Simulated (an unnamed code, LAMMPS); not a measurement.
# Gaps and forces of regrown after partial melting: SrZrO3, (110) (600 atoms) up the ladder of functionals, part 2 of 2

What does exact exchange change in regrown after partial melting: SrZrO3, (110) (600 atoms)?

unnamed code; Kohn-Sham DFT, PBE, PAW (set soft_2), plane waves.

The cell: 120 Sr, 120 Zr and 360 O. The starting topology of bonds comes from the classical model. Only the Γ point is sampled, in a cell whose shortest periodic width is 16 Å.

So far. Step 4 (Functional LDA): Forces differ from the reference by 22 meV/Å r.m.s., 20 % of their size; the pressure by -9.1 GPa and the gap by -0.11 eV. Step 5 (Functional HSE06, support functions): Forces differ from the reference by 33 meV/Å r.m.s., 29 % of their size; the pressure by -4.1 GPa and the gap by +1.5 eV. It took 1.8 min and 17 cycles; the reference's time can't be set against it, since the two runs asked for unlike analyses.

## 6. Functional PBEsol

PBEsol restores the gradient expansion of exchange for slowly varying densities and usually gives shorter bonds in solids than PBE.

This step: Kohn-Sham DFT, PBEsol, PAW (set soft_2), plane waves (unnamed code).

Input file input.yaml:

```yaml
crystal:
  lattice:
    - [16.4, 0.0, 0.0]
    - [0.0, 17.39483, 0.0]
    - [0.0, 0.0, 29.7502]
  atoms:
    [... the 600 atom lines of step 3 ...]
kpoints:
  mp_grid: { grid: [1, 1, 1] }
hamiltonian:
  xc: pbesol
scf:
  occupations: { method: gaussian, width: 0.05 }
output:
  forces: true
  stress: true
  populations: true
  dos:
    method: { smearing: { sigma: 0.08 } }
    de: 0.1
    projected: { site_lists: { O: [O], Sr: [Sr], Zr: [Zr] } }
  eigenvalues: true
```

Started as:

```console
$ dft run input.yaml --threads 32 --pin off --max-ram 143360MiB --backend cuda --events-out ev --progress --plain --runs-dir out
```

Numbers of over 12 decimals in the logs are rounded to 6 here.

The program printed:

```text
[...]
GPU FFT provider: cuFFT
GPU libraries: cuBLAS 13.8.1, cuFFT 12.4.0, cuSOLVER 12.3.2
[...]
Crystal: 600 atoms, lattice volume = 8486.995 Å³
Basis set: ecut = 420 eV, 165859 PW (Γ), exchange–correlation on 240×240×400 points (8 copies of the dense FFT grid, shifted against one another)
Bands: 3000, of which v1, the nominal top of the filled ones, is band 2400 counted from 1 (2399 counted from 0)
Symmetry: 1 space group operations
[...]
k-points: 1
[...]
GPU buffer pool allocated for 2880000 grid points (all kernels)
[...]
SCF iter   1: F=—  HF=-1117505.804566 eV  |F-HF|=—  |Δ(HF+E_count)|=         —  Δρ=1.58e-2  dr2=1.83e1  ethr=1.77e-3  ⟨swp⟩=7.0  Hψ=14424  notcnv=0  defer=378
[...]
SCF iter   7: F=—  HF=-1117501.448700 eV  |F-HF|=—  |Δ(HF+E_count)|=   7.53e-7  Δρ=3.67e-6  dr2=8.27e-7  ethr=6.84e-11  ⟨swp⟩=2.0  Hψ=4213  notcnv=0  defer=587
SCF iter   8: F=-1117501.448700 eV  HF=-1117501.448700 eV  |F-HF|=4.66e-10  |Δ(HF+E_count)|=   7.36e-8  Δρ=5.03e-7  dr2=1.26e-8  ethr=2.08e-12  ⟨swp⟩=15.0  Hψ=21017  notcnv=0
SCF 1 converged in 8 iterations: F = -1117501.448700 eV  dr2 = 1.26e-8
[...]
SCF converged after 8 iterations
Free energy (F): -1117501.448700 eV
[...]
Internal energy: -1117501.448700 eV  (E = F + TS)
E sigma→0 (E₀):  -1117501.448700 eV
Fermi energy:    10.416416 eV
[...]
Σ components = -1117501.448700   (vs F -1117501.448700, Δ=0.00e0)
--- Forces (eV/Å), atoms counted from 1 ---
[... 600 lines of forces left out ...]
  max |Σ_I F_I| component: 1.68e-5 eV/Å
--- Stress (GPa, compression-positive) ---
       -1.920348      -0.001892      -0.000800
       -0.001892      -3.190994       0.001467
       -0.000800       0.001467      -6.286048
  P = ⅓ Tr σ = -3.7991 GPa (-37.991 kbar)
--- Band table (eV) ---
[... left out ...]
--- Löwdin populations: 600 sites ---
  site symbol       q [e]
[... 600 lines, one an atom, left out ...]
  spilling = 0.008874 (of n_electrons = 4800.000000)
```

Elapsed: 15 s, on 1 × NVIDIA GB200 with 32 threads of Arm Neoverse V2, shared host; peak memory 6 GiB; 47 s of CPU time.

That memory is the host's; the program planned up to 51.3 GiB on the GPU.

Forces differ from the reference by 15 meV/Å r.m.s., 13 % of their size; the pressure by -5.0 GPa and the gap by -0.075 eV.

## 7. Functional PBE0, support functions

PBE0 mixes in a quarter of exact exchange at all ranges. Besides, the basis becomes support functions.

This step: Kohn-Sham DFT, PBE0, PAW (set soft_2), localised support functions (medium) (unnamed code).

input.yaml, the sections that differ from step 6:

```yaml
hamiltonian:
  xc: pbe0
scf:
  occupations: { method: gaussian, width: 0.05 }
  eigensolver: { kind: { support_functions: { accuracy: medium } } }
  mixing: { beta: 0.2 }
  max_iter: 150
output:
  forces: true
  stress: true
  populations: true
  dos:
    method: { smearing: { sigma: 0.08 } }
    de: 0.1
    projected: { site_lists: { O: [O], Sr: [Sr], Zr: [Zr] } }
# crystal, kpoints: as in step 6
```

The program printed:

```text
Warning: scf.eigensolver.kind.support_functions: disabling space-group detection — the functions' gradient is summed over unrotated k-points, so no spatial operation reduces the k-mesh or symmetrises the density; time reversal is kept, so that k and −k are solved as one point where they differ and the mesh holds both, and exact exchange and, on two spinor components, a DFT+U term hold to it where the run has them: [...]
Warning: basis.ecutwfc = 464 eV, auto-derived: no grid that the accuracy of the support functions lays serves the files at the lower one that their records recommend; a deck with other species or settings can derive another value
settings of this run that can trade accuracy for cost: scf.eigensolver.kind.support_functions [...]
Engine: dft, aarch64-unknown-linux-gnu
Pseudopotentials: kind: paw
Pseudopotential: Sr, paw, valence charge 10, recommended cutoff 420 eV (normal), Sr.paw
Pseudopotential: Zr, paw, valence charge 12, recommended cutoff 420 eV (normal), Zr.paw
Pseudopotential: O, paw, valence charge 6, recommended cutoff 420 eV (normal), O.paw
[... 6 lines on functional and potentials left out ...]
Error: memory limit exceeded: the `scf loop` phase needs 213.50 GiB against the run's memory maximum of 140.00 GiB; largest carriers: support functions 200.57 GiB, support function tables 6.25 GiB, kept support functions 2.73 GiB, unmodelled-tail allowance 1.12 GiB, GPU driver and libraries 0.83 GiB; [...]
with nothing else changed it takes a maximum of at least 213.50 GiB, with nothing to spare, and 234.85 GiB leaves up to a tenth: --max-ram 234.85GiB where that set the maximum, else more of the term that did, and with no share typed, where 234.85 GiB is over 0.88 of the host's memory or its container's limit, [...]
```

Elapsed: 34 s, on 1 × NVIDIA GB200 with 32 threads; peak memory 7 GiB.

That memory is the host's.

The run ended with an error.

The program's message: “Error: memory limit exceeded: the `scf loop` phase needs 213.50 GiB against the run's memory maximum of 140.00 GiB; largest carriers: support functions 200.57 GiB, support function tables 6.25 GiB, ke …”

The refusal is over memory: the job needs 213.50 GiB where 140.00 GiB were allowed.

## 8. Functional PBE0, support functions

After the refusal for memory the run is tried again with basis.xc_grid typed, in the hope of saving memory. Against the reference, the functional becomes PBE0, the basis becomes support functions and the exchange-correlation grid changes.

Edit input.yaml of step 7 so:

```diff
@@ -24 +24,3 @@
     projected: { site_lists: { O: [O], Sr: [Sr], Zr: [Zr] } }
+basis:
+  xc_grid: 1
```

The program printed:

```text
Warning: scf.eigensolver.kind.support_functions: disabling space-group detection — the functions' gradient is summed over unrotated k-points, so no spatial operation reduces the k-mesh or symmetrises the density; time reversal is kept, so that k and −k are solved as one point where they differ and the mesh holds both, and exact exchange and, on two spinor components, a DFT+U term hold to it where the run has them: [...]
Warning: basis.ecutwfc = 464 eV, auto-derived: no grid that the accuracy of the support functions lays serves the files at the lower one that their records recommend; a deck with other species or settings can derive another value
Warning: support functions under the default level of basis.xc_grid: at basis.xc_grid: 1 exchange and correlation are summed on fewer points, where forces can miss the bounds of the functions' level; take no difference of energies between a run at 1 and one at another level, and run at basis.xc_grid: [...]
settings of this run that can trade accuracy for cost: scf.eigensolver.kind.support_functions [...]
Engine: dft, aarch64-unknown-linux-gnu
Pseudopotentials: kind: paw
Pseudopotential: Sr, paw, valence charge 10, recommended cutoff 420 eV (normal), Sr.paw
Pseudopotential: Zr, paw, valence charge 12, recommended cutoff 420 eV (normal), Zr.paw
Pseudopotential: O, paw, valence charge 6, recommended cutoff 420 eV (normal), O.paw
[... 6 lines on functional and potentials left out ...]
Error: memory limit exceeded: the `scf loop` phase needs 213.03 GiB against the run's memory maximum of 140.00 GiB; largest carriers: support functions 200.57 GiB, support function tables 6.25 GiB, kept support functions 2.73 GiB, unmodelled-tail allowance 1.12 GiB, GPU driver and libraries 0.83 GiB; [...]
with nothing else changed it takes a maximum of at least 213.03 GiB, with nothing to spare, and 234.33 GiB leaves up to a tenth: --max-ram 234.33GiB where that set the maximum, else more of the term that did, and with no share typed, where 234.33 GiB is over 0.88 of the host's memory or its container's limit, [...]
```

It took 33 s on 1 × NVIDIA GB200 with 32 threads; peak memory 7.1 GiB.

That memory is the host's.

The run ended with an error.

The program's message: “Error: memory limit exceeded: the `scf loop` phase needs 213.03 GiB against the run's memory maximum of 140.00 GiB; largest carriers: support functions 200.57 GiB, support function tables 6.25 GiB, ke …”

The refusal is over memory: the job needs 213.03 GiB where 140.00 GiB were allowed.

## 9. Another try, on a changed input

The input is spoilt on purpose; the run shows how that looks.

This step: Kohn-Sham DFT, PBE, PAW (set soft_2), plane waves (unnamed code).

input.yaml, the sections that differ from step 8:

```yaml
hamiltonian:
  xc: pbe
scf:
  occupations: { method: gaussian, width: 0.05 }
  max_iter: 2
output:
  forces: true
# crystal, kpoints: as in step 8
# basis: removed
```

The program printed:

```text
Engine: dft, aarch64-unknown-linux-gnu
Pseudopotentials: kind: paw
Pseudopotential: Sr, paw, valence charge 10, recommended cutoff 420 eV (normal), Sr.paw
Pseudopotential: Zr, paw, valence charge 12, recommended cutoff 420 eV (normal), Zr.paw
Pseudopotential: O, paw, valence charge 6, recommended cutoff 420 eV (normal), O.paw
Functional definition: PBE
  parameter kappa = 0.804
  parameter beta = 0.066725
  exchange = pbe_x(kappa = kappa, mu = beta*pi^2/3)
  correlation = pbe_c(beta = beta)
device memory: the entry about to start is reckoned to put 49.9 GiB on a device that reports 182.5 GiB free
GPU FFT provider: cuFFT
GPU libraries: cuBLAS 13.8.1, cuFFT 12.4.0, cuSOLVER 12.3.2
GPU matrix products: emulated (plane waves: as basis.precision tells), large ones in fixed point in workspaces of 1.00 GiB
Crystal: 600 atoms, lattice volume = 8486.995 Å³
Basis set: ecut = 420 eV, 165859 PW (Γ), exchange–correlation on 240×240×400 points (8 copies of the dense FFT grid, shifted against one another)
Bands: 3000, of which v1, the nominal top of the filled ones, is band 2400 counted from 1 (2399 counted from 0)
Symmetry: 1 space group operations
Space group: P1 (ITA 1), of the structure as read, at distance tolerance 2.0e-4 Å
k-points: 1
Non-local potential: Sr, projectors of the file, l = 0: 3, l = 1: 2, l = 2: 2
Non-local potential: Zr, projectors of the file, l = 0: 3, l = 1: 2, l = 2: 2, l = 3: 2
Non-local potential: O, projectors of the file, l = 0: 2, l = 1: 2, l = 2: 1
PAW form: soft (Blöchl's): semilocal exchange-correlation on the pseudo side does not see the compensation charge
PAW one-centre angular grid: Sr, 110 points (default); XC on 64 Gauss nodes
PAW one-centre angular grid: Zr, 590 points (default); XC on 64 Gauss nodes
PAW one-centre angular grid: O, 110 points (default); XC on 64 Gauss nodes
Initial density: superposition of atomic densities (neutral atoms: chi_scale 0, normalization atom), corrected by the library's trained network
Initial wavefunctions: pseudopotential atomic-orbital guess
GPU buffer pool allocated for 2880000 grid points (all kernels)
GPU transforms: local potential and band sums: pruned to the plane-wave sphere, on 120×120×200
Functional: x = pbe(κ = 0.804, μ = 0.219515), c = pbe(β = 0.066725)
SCF iter   1: F=—  HF=-1132722.497508 eV  |F-HF|=—  |Δ(HF+E_count)|=         —  Δρ=8.63e-4  dr2=2.96e-2  ethr=1.77e-3  ⟨swp⟩=1.0  Hψ=17418  notcnv=0
preconditioner: auto → Resta (q_TF=auto, 2.481 Å⁻¹)  ε∞=3.7  [insulator: Δε(μ)=3.640 eV  Ē_g=16.172 eV  σ=0.050 eV  W_gap=1.00  n_scr=2202 (ndim 8)  ℏωp=26.5 eV  f_vac=0.000  D(μ)=0.00/eV (n_scr^D=0)  ε∞_Penn≈3.7]
SCF iter   2: F=—  HF=-1132722.584142 eV  |F-HF|=—  |Δ(HF+E_count)|=   8.66e-2  Δρ=4.42e-4  dr2=8.29e-3  ethr=6.17e-7  ⟨swp⟩=1.0  Hψ=8451  notcnv=0
Error: did not converge after 2 iterations: dr2 = 8.29e-3 (threshold 1.00e-6), under the density mixer `msr1`, which `scf.mixing.algorithm: auto` chose by the deck's other keys (type `scf.mixing.algorithm: msr1` to keep it); raise `scf.max_iter`, [...]
```

Run time: 5.1 s. Hardware: 1 × NVIDIA GB200 with 32 threads; peak memory 2.4 GiB.

That memory is the host's; the program planned up to 49.9 GiB on the GPU.

The run stopped without converging, so none of its numbers is a property of the system.

The program's message: “Error: did not converge after 2 iterations: dr2 = 8.29e-3 (threshold 1.00e-6), under the density mixer `msr1`, which `scf.mixing.algorithm: auto` chose by the deck's other keys (type `scf.mixing.algor …”

The fault in the input: too few SCF iterations (scf.max_iter = 2). The fix is to allow more cycles.

Runs without a result: functional PBE0, support functions (refused); functional PBE0, support functions (refused).

## 10. All settings compared

Each row is set against the plane-wave reference (Kohn-Sham DFT, PBE, PAW (set soft_2), plane waves; r.m.s. force component 0.112 eV/Å). Times are for 1 × NVIDIA GB200 with 32 threads of Arm Neoverse V2, shared host. The reference's time includes grids, which some other runs skip.

```csv
run,"Δ force, r.m.s. (meV/Å)",share of r.m.s. force (%),Δ pressure (GPa),Δ gap (eV),cycles,time,host memory (GiB),planned on the GPU (GiB)
reference,-,-,-,-,7,15 s,5.9,51
functional LDA,22.3,19.9,-9.13,-0.108,8,15 s,5.9,51
"functional HSE06, support functions",32.7,29.2,-4.13,1.53,17,1.8 min,8.5,49
functional PBEsol,14.7,13.1,-5.00,-0.0747,8,15 s,6.0,51
```

## 11. The reference in detail

The comparisons rest on this run, so its electronic structure is set out here.

Length of the force by element:

```csv
element,coordination,atoms,mean length of the force (eV/Å),spread,least,most
O,all,360,0.243,0.0217,0.182,0.297
Sr,all,120,0.0584,0.0232,0.0153,0.114
Zr,all,120,0.0613,0.0284,0.0153,0.144
```

Löwdin charges by element (they lack the spilled electrons, 0.068 e an atom on average):

```csv
element,coordination,atoms,mean charge (e),spread,least,most
O,all,360,-0.882,0.0086,-0.894,-0.865
Sr,all,120,1.74,2.0e-4,1.74,1.74
Zr,all,120,1.24,0.0022,1.24,1.25
```

By region:

```csv
region,atoms,mean length of the force (eV/Å)
crystal,360,0.171
remelted part,240,0.168
```

Density of states as counts of states in windows of 1 eV (from the Fermi level), total and some projections:

```csv
from (eV),to (eV),total,O p,Zr d
-10,-6,0.0,0.0,0.0
-6,-5,232.9,159.9,57.0
-5,-4,569.3,425.9,103.5
-4,-3,586.3,495.6,54.4
-3,-2,706.7,665.4,12.7
-2,-1,64.5,62.6,0.2
-1,1,0.0,0.0,0.0
1,2,10.8,0.2,10.1
2,3,142.5,13.8,119.5
3,4,321.0,52.6,229.6
4,5,362.2,53.9,166.8
```

The curve was stored every 0.10 eV, coarse against its broadening of 0.08 eV, so these counts are rough.

Between -26 and -10 eV lie 1441 more states.

The stored curve holds about 3600 of the 4800 electrons; the rest, give or take the few that broadening carries across the Fermi level, lie in deeper levels below its range.

Not all projections were asked for or kept, so they needn't add up to the total.

The levels nearest the highest filled one (over half full), pooled over k-points and spins:

```csv
level less the highest filled one (eV),occupation
-0.0186,2
-0.0078,2
-0.0052,2
-0.0044,2
-0.0032,2
0,2
3.65,0
3.69,0
3.71,0
3.84,0
3.84,0
3.89,0
```

Planar average of the electrostatic potential energy along the normal, with the Fermi level as zero, after a running mean with a triangular window 4 Å wide at its base:

```csv
height (Å),potential energy (eV)
0.0,-6.80
0.9,-6.29
1.6,-7.45
2.5,-7.80
3.4,-6.31
4.2,-6.57
5.1,-8.21
6.0,-6.76
6.7,-6.19
7.6,-7.41
8.5,-7.80
9.4,-6.28
10.1,-6.54
11.0,-8.20
11.9,-6.80
12.6,-6.23
13.5,-7.42
14.4,-7.80
15.2,-6.37
16.1,-6.51
17.0,-8.19
17.7,-7.13
18.6,-6.25
19.5,-7.43
20.2,-8.07
21.1,-6.39
22.0,-6.54
22.9,-8.20
23.7,-7.14
24.5,-6.28
25.4,-7.47
26.2,-8.08
27.1,-6.40
28.0,-6.56
28.7,-8.06
29.6,-7.12
```

Mean Löwdin charges: O -0.88, Sr +1.74, Zr +1.24 e (they miss 0.85 % of the electrons, so they add up to more than the cell's charge). The largest share in the top eV of filled states is O p (97 % of the projected weight), and in the lowest eV of empty states Zr d (93 % of the projected weight).

## 12. Local order

Bonds and neighbours are counted at the geometry of the runs.

Density 5.33 g/cm³, 14.14 Å³ an atom.

Pair distribution functions g(r), in bins of 0.2 Å:

```csv
r (Å),total,O-O,O-Sr,O-Zr,Sr-Sr,Sr-Zr,Zr-Zr
2.00,1.10,0.00,0.00,4.61,0.00,0.00,0.00
2.20,1.94,0.00,0.00,8.05,0.00,0.00,0.00
2.40,0.00,0.00,0.00,0.00,0.00,0.00,0.00
2.60,0.99,0.00,4.12,0.00,0.00,0.00,0.00
2.80,1.12,0.00,4.66,0.00,0.00,0.00,0.00
3.00,3.35,8.55,1.14,0.00,0.00,0.00,0.00
3.20,0.43,0.00,1.81,0.00,0.00,0.00,0.00
3.40,0.72,0.00,1.65,0.00,0.00,4.08,0.00
3.60,1.09,0.91,0.00,0.00,0.00,9.47,0.00
3.80,0.50,0.49,0.00,0.00,0.00,4.03,0.00
4.00,0.14,0.00,0.00,0.00,1.83,0.00,1.55
4.20,1.04,1.06,0.00,0.00,7.98,0.00,8.30
4.40,1.57,0.64,0.00,5.56,0.00,0.00,0.00
4.60,0.54,1.35,0.00,0.22,0.00,0.00,0.00
4.80,1.64,1.12,1.62,3.55,0.00,0.00,0.00
5.00,1.75,1.51,3.80,1.23,0.00,0.00,0.00
5.20,0.96,0.85,2.71,0.00,0.00,0.00,0.00
5.40,0.45,0.85,0.61,0.00,0.00,0.00,0.00
5.60,0.43,0.85,0.02,0.00,3.04,0.00,0.00
5.80,1.36,1.75,0.00,1.32,2.12,0.00,8.32
6.00,0.68,0.80,0.24,0.33,4.71,0.00,1.59
6.20,1.83,1.73,1.16,3.89,0.00,0.00,0.00
6.40,0.76,0.53,1.22,1.14,0.00,0.00,0.00
6.60,0.46,0.15,1.05,0.65,0.00,0.00,0.00
6.80,1.50,1.34,0.84,0.00,0.00,10.25,0.00
7.00,0.92,0.78,0.77,0.00,2.29,4.04,0.98
7.20,0.57,0.56,0.00,0.79,1.09,0.04,3.40
7.40,0.99,0.63,1.73,1.31,0.86,0.00,0.00
```

The surroundings of O158, which bears the longest force, nearest first, numbered as they follow in the input and with coordinates relative to it.

```csv
atom,x,y,z,distance (Å),Löwdin charge (e),Fx,Fy,Fz (eV/Å)
O158,0.00,0.00,0.00,0.00,-0.87,-0.075,-0.259,0.125
Zr157,2.05,0.33,-0.10,2.08,1.24,0.047,-0.013,0.038
Zr67,-2.05,0.33,-0.11,2.08,1.24,-0.015,0.024,0.018
Sr151,-0.02,-2.60,-0.27,2.61,1.74,0.051,0.014,0.025
Sr156,0.00,0.37,2.73,2.75,1.74,-0.004,-0.024,0.000
O65,-1.84,1.95,1.22,2.95,-0.89,0.198,0.021,-0.144
O64,-2.32,-0.95,1.55,2.95,-0.89,-0.205,0.106,0.084
O154,2.33,-0.93,1.56,2.95,-0.89,0.162,0.029,0.129
O155,1.84,1.97,1.21,2.95,-0.89,-0.214,0.011,-0.164
O479,1.76,1.61,-1.76,2.96,-0.89,-0.174,-0.054,-0.098
O419,-1.78,1.61,-1.75,2.97,-0.89,0.172,-0.066,-0.127
O480,2.27,-1.30,-1.41,2.97,-0.89,0.192,-0.022,0.139
O420,-2.29,-1.31,-1.42,2.99,-0.89,-0.164,-0.031,0.167
```

## 13. What came out

| Property | Result |
| --- | --- |
| free energy per atom | -1887.8710 eV/atom |
| pressure | 1.199 GPa |
| r.m.s. force component | 0.1117 eV/Å |
| gap (highest filled to lowest empty level) | 3.648 eV |
| wall time of the 5 DFT runs | 2.6 min |

What this shows: In order of size, the gap is 3.54 eV (LDA), 3.57 eV (PBEsol), 3.65 eV (PBE) and 5.18 eV (HSE06, in support functions). Among the changes of functional, dispersion, potentials or spin set against this reference that can be judged, functional LDA moves the forces most, by 22 meV/Å r.m.s. (20 %). Left aside here: functional HSE06, support functions (33 meV/Å). The gap changes by +1.53 eV with HSE06 (besides, the program derives a nominal cutoff of 464 eV for this run, against the reference's 420 and the basis becomes support functions).

Between filled and empty levels lie 3.65 eV at Γ alone; the mesh holds the band edges only if they fold onto it, so the gap at this level can be narrower or closed, while semilocal functionals tend to narrow gaps against experiment.

**Limits.** The geometry was minimised with a classical potential after classical dynamics and isn't relaxed at this level: its force components are 0.11 eV/Å r.m.s. The stress is far from hydrostatic: its diagonal is 3.1, 1.8, -1.4 GPa, compression counted positive.

[Logs are printed without paths, hosts, clocks, repeated set-up lines and the standing remarks that a program may print on its own settings, such as how far it seeks lower states.]

[Hosts, paths, dates, database ids (printed as entryN), source tags and the programs' standing remarks are cut or masked in the printed files.]
